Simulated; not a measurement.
# Electron–phonon scattering in MgTl in the Bh ordering, part 2 of 2

Each step names its level of theory.

So far, resistivity at 300 K (μΩ cm): step 5 (coupling and resistivity: q 2×2×1, k 6×6×3, scattering 8×8×8) 9.31; step 6 (k-mesh 9×9×4, scattering mesh 12×12×8, q mesh 3×3×2) 10.5; step 7 (electron–phonon run: other temperatures) 9.31. Also log mean phonon energy ħω_log (meV): step 5 7.55; step 6 6.97; step 7 7.54.

The structure was built from a prototype and need not be the compound's stable phase.

## Step 8: Coupling and resistivity: spin–orbit coupling, volume × 1.06

Spin–orbit coupling splits bands near the Fermi level of heavy elements; the run uses the base functional.

This step: DFT PBE, spin-orbit coupling, plane waves, PAW.

The input, input.yaml:

```yaml
crystal:
  lattice:
    - [3.5336746839, 3.0689e-06, 0.0]
    - [-1.7668399997, 3.0602505105, 0.0]
    - [0.0, 0.0, 5.0898943516]
  atoms:
    - { symbol: Mg, position: [0.3333333333, 0.6666666667, 0.25] }
    - { symbol: Tl, position: [0.6666666667, 0.3333333333, 0.75] }
kpoints:
  mp_grid: { grid: [6, 6, 3] }
hamiltonian:
  xc: pbe
  pseudopotentials: { kind: paw_fr }
scf:
  occupations: { method: methfessel_paxton, width: 0.2 }
output:
  eigenvalues: true
magnetization:
  noncollinear: true
  spin_orbit: true
phonons:
  method: dfpt
  qmesh: [2, 2, 1]
  temperatures: { t_max: 1000, t_step: 50 }
  qpath:
    path:
      - [[0.0, 0.0, 0.0], [0.5, 0.0, 0.0], [0.33333333, 0.33333333, 0.0], [0.0, 0.0, 0.0], [0.0, 0.0, 0.5], [0.5, 0.0, 0.5], [0.33333333, 0.33333333, 0.5], [0.0, 0.0, 0.5]]
      - [[0.5, 0.0, 0.5], [0.5, 0.0, 0.0]]
      - [[0.33333333, 0.33333333, 0.5], [0.33333333, 0.33333333, 0.0]]
    npoints: 10
  electrical_resistivity:
    mesh: [8, 8, 8]
    temperatures: [20.0, 50.0, 77.0, 100.0, 150.0, 200.0, 300.0, 400.0, 600.0, 800.0]
  electron_occupations: "off"
```

On the command line:

```bash
$ dft run input.yaml --threads 4 --pin off --max-ram 8192MiB --backend cpu --events-out ev --progress --plain --runs-dir out
```

The job ended after 67 s (4 threads of Intel Xeon Platinum 8375C at 2.90GHz (Ice Lake), shared host; peak memory 0.98 GiB; 4 min of CPU time).

This step gave:

```
volume per atom                                   : 27.52 Å³
zero point energy                                 : 0.03135 eV/cell
highest frequency, solved or plainly interpolated : 162.1 cm⁻¹
Debye temperature (second moment)                 : 175 K
resistivity at 300 K                              : 14.7 μΩ cm, mean of the axes
coupling constant λ                               : 0.7804
density of states at the Fermi level              : 0.4376 states/eV a spin and cell
log mean phonon energy ħω_log                     : 6.69 meV
transport coupling constant λ_tr                  : 0.6961, 0.6961, 0.6154 (xx, yy, zz)
Drude plasma energy                               : 7.277, 7.277, 7.551 eV (xx, yy, zz)
resistivity times mean free path                  : 11, 11, 10.6 × 10⁻¹⁶ Ω m² (xx, yy, zz)
second-moment phonon energy ħω₂                   : 9.632 meV, from the broadened α²F curve
coupling λ by branch                              : 0.245, 0.178, 0.13, 0.0512, 0.105, 0.0707 (branches by rank of frequency)
```

The Eliashberg function α²F has structure finer than the step of the table below, so its rows give means over 1 meV, whole bins alone (the curve runs from 0.079 to 20.0 meV). Peaks (meV: height): α²F 6.5: 0.653, 7.8: 0.376, 15.0: 0.171, 16.9: 0.634, 17.5: 0.645; α²F tr 6.5: 0.557, 7.8: 0.360, 16.9: 0.434, 17.7: 0.480.

Eliashberg function α²F against phonon energy; means over each step:

```csv
phonon energy (meV),α²F,α²F tr
1,0.00268,0.00143
2,0.0291,0.0185
3,0.102,0.0860
4,0.198,0.187
5,0.280,0.273
6,0.398,0.361
7,0.175,0.155
8,0.241,0.236
9,0.0224,0.0193
10,0.0380,0.0300
11,0.0559,0.0437
12,0.0946,0.0750
13,0.129,0.0975
14,0.132,0.0928
15,0.132,0.0881
16,0.156,0.105
17,0.461,0.332
18,0.388,0.295
19,0.139,0.107
```

Resistivity, by row:

```csv
T (K),ρ_xx (μΩ cm),ρ_yy,ρ_zz,"ρ by Ziman's lowest order, mean","ρ by relaxation times, mean",within 2 % of the coarser mesh
20,0.3616,0.3616,0.2622,0.3825,0.3584,no
50,1.959,1.959,1.534,1.881,2.028,no
77,3.513,3.513,2.817,3.338,3.71,no
100,4.814,4.814,3.902,4.565,5.125,no
150,7.568,7.568,6.199,7.174,8.116,no
200,10.26,10.26,8.449,9.735,11.04,no
300,15.59,15.59,12.91,14.81,16.81,no
400,20.89,20.89,17.37,19.88,22.56,no
600,31.57,31.57,26.36,30.11,34.11,no
800,42.39,42.39,35.45,40.47,45.79,no
```

Some states were left unconverged by the eigensolver. By its own test the run is not converged in the mesh. λ = 0.780 and 14.7 μΩ cm at 300 K, against 0.620 and 9.31 in the run with q 2×2×1, k 6×6×3, scattering 8×8×8 (+25.9 % and +57.9 %). The run's own test puts 270 % between its two finest meshes on the component of the resistivity at 300 K that moves most, more than that change; on the next coarser mesh the mean ρ changes by +48.8 % between the two runs, against +57.9 % on the finest. By the run's own test λ moves by 493 % between its two finest scattering meshes.

## Step 9: Electron–phonon run: q 3×3×2, k 9×9×6, scattering 18×18×8

The next rung changes the k mesh of the density and its response; the scattering mesh, which samples the Fermi surface.

This step: DFT PBE, scalar-relativistic, plane waves, PAW.

The input, input.yaml:

```yaml
crystal:
  lattice:
    - [3.4657024767, 3.0098e-06, 0.0]
    - [-1.7328538449, 3.0013848818, 0.0]
    - [0.0, 0.0, 4.9919873894]
  atoms:
    - { symbol: Mg, position: [0.3333333333, 0.6666666667, 0.25] }
    - { symbol: Tl, position: [0.6666666667, 0.3333333333, 0.75] }
kpoints:
  mp_grid: { grid: [9, 9, 6] }
hamiltonian:
  xc: pbe
scf:
  occupations: { method: methfessel_paxton, width: 0.2 }
output:
  eigenvalues: true
phonons:
  method: dfpt
  qmesh: [3, 3, 2]
  temperatures: { t_max: 1000, t_step: 50 }
  qpath:
    path:
      - [[0.0, 0.0, 0.0], [0.5, 0.0, 0.0], [0.33333333, 0.33333333, 0.0], [0.0, 0.0, 0.0], [0.0, 0.0, 0.5], [0.5, 0.0, 0.5], [0.33333333, 0.33333333, 0.5], [0.0, 0.0, 0.5]]
      - [[0.5, 0.0, 0.5], [0.5, 0.0, 0.0]]
      - [[0.33333333, 0.33333333, 0.5], [0.33333333, 0.33333333, 0.0]]
    npoints: 10
  electrical_resistivity:
    mesh: [18, 18, 8]
    temperatures: [20.0, 50.0, 77.0, 100.0, 150.0, 200.0, 300.0, 400.0, 600.0, 800.0]
```

Wall time 3.8 min (4 threads); peak memory 3.8 GiB.

This step gave:

- volume per atom: 25.96 Å³
- zero point energy: 0.03425 eV/cell
- highest frequency, solved or plainly interpolated: 185.8 cm⁻¹
- Debye temperature (second moment): 194 K
- resistivity at 300 K: 10.34 μΩ cm, mean of the axes
- coupling constant λ: 0.6363
- density of states at the Fermi level: 0.3955 states/eV a spin and cell
- log mean phonon energy ħω_log: 6.955 meV
- transport coupling constant λ_tr: 0.5419, 0.5419, 0.5195 (xx, yy, zz)
- Drude plasma energy: 7.729, 7.729, 7.91 eV (xx, yy, zz)
- resistivity times mean free path: 10.52, 10.52, 10.36 × 10⁻¹⁶ Ω m² (xx, yy, zz)
- second-moment phonon energy ħω₂: 10.49 meV, from the broadened α²F curve
- coupling λ by branch: 0.197, 0.161, 0.0951, 0.0428, 0.0934, 0.0474 (branches by rank of frequency)

Some states were left unconverged by the eigensolver. By its own test the run is not converged in the mesh. λ = 0.636 and 10.3 μΩ cm at 300 K, against 0.654 and 10.5 in the run with q 3×3×2, k 9×9×4, scattering 12×12×8 (-2.7 % and -1.1 %). The run's own test puts 203 % between its two finest meshes on the component of the resistivity at 300 K that moves most, more than that change.

## Step 10: All levels side by side

Times are for 4 threads of Intel Xeon Platinum 8375C at 2.90GHz (Ice Lake), shared host. The series side by side:

```csv
no.,run,"resistivity at 300 K (μΩ cm, mean of the axes)",coupling constant λ,log mean phonon energy ħω_log (meV),time,memory (GiB)
1,"q 2×2×1, k 6×6×3, scattering 8×8×8",9.31,0.6201,7.546,18 s,0.81
2,"q 3×3×2, k 9×9×4, scattering 12×12×8",10.46,0.654,6.974,3.3 min,3.8
3,"q 3×3×2, k 9×9×6, scattering 18×18×8",10.34,0.6363,6.955,3.8 min,3.8
```

The runs together, line α²F. Eliashberg function α²F, α²F against phonon energy; read off at these points:

```csv
phonon energy (meV),"q 2×2×1, k 6×6×3, scattering 8×8×8","q 3×3×2, k 9×9×4, scattering 12×12×8","q 3×3×2, k 9×9×6, scattering 18×18×8"
0.50,1.9e-5,1.6e-4,1.7e-4
1.00,8.4e-4,0.00188,0.00214
1.50,0.00472,0.00987,0.00882
2.00,0.0151,0.0240,0.0229
2.50,0.0311,0.0429,0.0435
3.00,0.0534,0.0679,0.0693
3.50,0.0894,0.105,0.105
4.00,0.116,0.141,0.139
4.50,0.144,0.205,0.199
5.00,0.190,0.446,0.427
5.11,0.198,0.459,0.450
5.50,0.222,0.321,0.302
6.00,0.229,0.267,0.248
6.50,0.262,0.160,0.159
7.00,0.357,0.0971,0.0951
7.16,0.473,0.0849,0.0878
7.50,0.245,0.0834,0.0807
8.00,0.0676,0.197,0.185
8.50,0.112,0.159,0.159
9.00,0.312,0.0750,0.0777
9.50,0.182,0.0110,0.0225
10.00,0.00848,0.0121,0.0124
10.50,0.0159,0.0206,0.0178
11.00,0.0229,0.0262,0.0241
11.50,0.0329,0.0332,0.0314
12.00,0.0364,0.0423,0.0399
12.50,0.0443,0.0539,0.0508
13.00,0.0544,0.0719,0.0665
13.50,0.0667,0.0946,0.0867
14.00,0.0972,0.104,0.0959
14.50,0.121,0.113,0.109
15.00,0.115,0.121,0.111
15.50,0.118,0.122,0.111
16.00,0.126,0.130,0.114
16.50,0.136,0.0990,0.106
16.63,0.146,0.0960,0.101
17.00,0.0813,0.106,0.0947
17.50,0.145,0.127,0.120
18.00,0.171,0.205,0.185
18.50,0.596,0.351,0.311
19.00,0.335,0.305,0.329
19.50,0.0344,0.254,0.230
20.00,0,0.270,0.244
20.35,0.132,0.440,0.570
20.50,0.236,0.430,0.425
20.72,0.274,0.259,0.257
21.00,0.197,0.136,0.114
21.50,0.153,0.0415,0.0458
22.00,0.137,0.0259,0.0302
22.50,0.120,0.00959,0.00970
23.00,0.0496,-,-
23.50,0.0102,-,-
```

## Step 11: All runs side by side

Series, by row:

| run | change | level of theory | method | q mesh or supercell | k mesh | scattering mesh | smearing | volume (Å³/atom) | N(E_F) (states/eV/spin) | lambda | omega_log (meV) | rho 300 K (μΩ cm) | core-minutes | wall (s) |
| --- | --- | --- | --- | --- | --- | --- | --- | --- | --- | --- | --- | --- | --- | --- |
| a | - | PBE, scalar-relativistic, PAW | dfpt | 2x2x1 | 6x6x3 | 8x8x8 | methfessel_paxton 0.2 | 25.96 | 0.4184 | 0.6201 | 7.546 | 9.31 | 1.1 | 18 |
| b | - | PBE, scalar-relativistic, PAW | dfpt | 3x3x2 | 9x9x4 | 12x12x8 | methfessel_paxton 0.2 | 25.96 | 0.4049 | 0.654 | 6.974 | 10.46 | 13 | 200 |
| w0 | other temperatures | PBE, scalar-relativistic, PAW | dfpt | 2x2x1 | 6x6x3 | 8x8x8 | methfessel_paxton 0.2 | 25.96 | 0.4184 | 0.6201 | 7.545 | 9.31 | 0.86 | 15 |
| w1 | spin–orbit coupling, volume × 1.06 | PBE, spin-orbit coupling, PAW | dfpt | 2x2x1 | 6x6x3 | 8x8x8 | methfessel_paxton 0.2 | 27.52 | 0.4376 | 0.7804 | 6.69 | 14.7 | 4 | 67 |
| c | - | PBE, scalar-relativistic, PAW | dfpt | 3x3x2 | 9x9x6 | 18x18x8 | methfessel_paxton 0.2 | 25.96 | 0.3955 | 0.6363 | 6.955 | 10.34 | 15 | 230 |

## Step 12: Results

```json
{
 "run": "PBE, q 3×3×2, k 9×9×6, scattering 18×18×8",
 "coupling constant λ": "0.636",
 "log mean phonon energy ħω_log": "6.96 meV",
 "states at the Fermi level": "0.396 states/eV/spin/cell",
 "resistivity at 300 K": "10.7, 10.7, 9.72 μΩ cm (xx, yy, zz)",
 "Drude plasma energy": "7.73, 7.73, 7.91 eV (xx, yy, zz)",
 "resistivity times mean free path": "10.5, 10.5, 10.4 × 10⁻¹⁶ Ω m² (xx, yy, zz)",
 "change between its two finest scattering meshes": "λ 2 %, resistivity at 300 K 203 %",
 "time of that run": "3.8 min"
}
```

In words: On the last rung that gave a resistivity at the base settings (q 3×3×2, k 9×9×6, scattering 18×18×8), MgTl in the Bh ordering has λ = 0.64 and a phonon-limited resistivity of 10.3 μΩ cm at 300 K. Across the runs of step 10 the resistivity at 300 K runs from 9.31 μΩ cm, mean of the axes (q 2×2×1, k 6×6×3, scattering 8×8×8) to 10.5 μΩ cm, mean of the axes (q 3×3×2, k 9×9×4, scattering 12×12×8), while the wall time spans a factor of 12. The coupling is moderate (λ = 0.64), so phonons raise the electrons' mass at the Fermi surface by about 64 %. Values of ρ(T) under 50 K rest on the softest modes, mostly interpolated ones, and are the least sure of the table. The high-temperature form ρ = 2π k_B T λ_tr/(ħ ε₀ ω_p²) gives 11.0 μΩ cm along x at 300 K, against 10.7 from the Boltzmann equation. The three lowest branches give 71 % of λ. By the run's own test, which takes the component that moves most, the resistivity at 300 K moves by 203 % between its two finest scattering meshes, so it is not converged. In the run quoted no mode is imaginary at the wavevectors of the 3×3×2 mesh; wavevectors off that mesh are interpolated. Only scattering by harmonic phonons counts; impurities, grain boundaries and thermal expansion are left out. Spin–orbit coupling, left out but for one run, matters for Tl. The structure was built by hand as an ordered model, and its stability against other phases was not tested.

[Logs are printed without paths, hosts, clocks, repeated set-up lines and the standing remarks that a program may print on its own settings, such as how far it seeks lower states.]

[Hosts, paths, dates, database ids (printed as entryN), source tags and the programs' standing remarks are cut or masked in the printed files.]
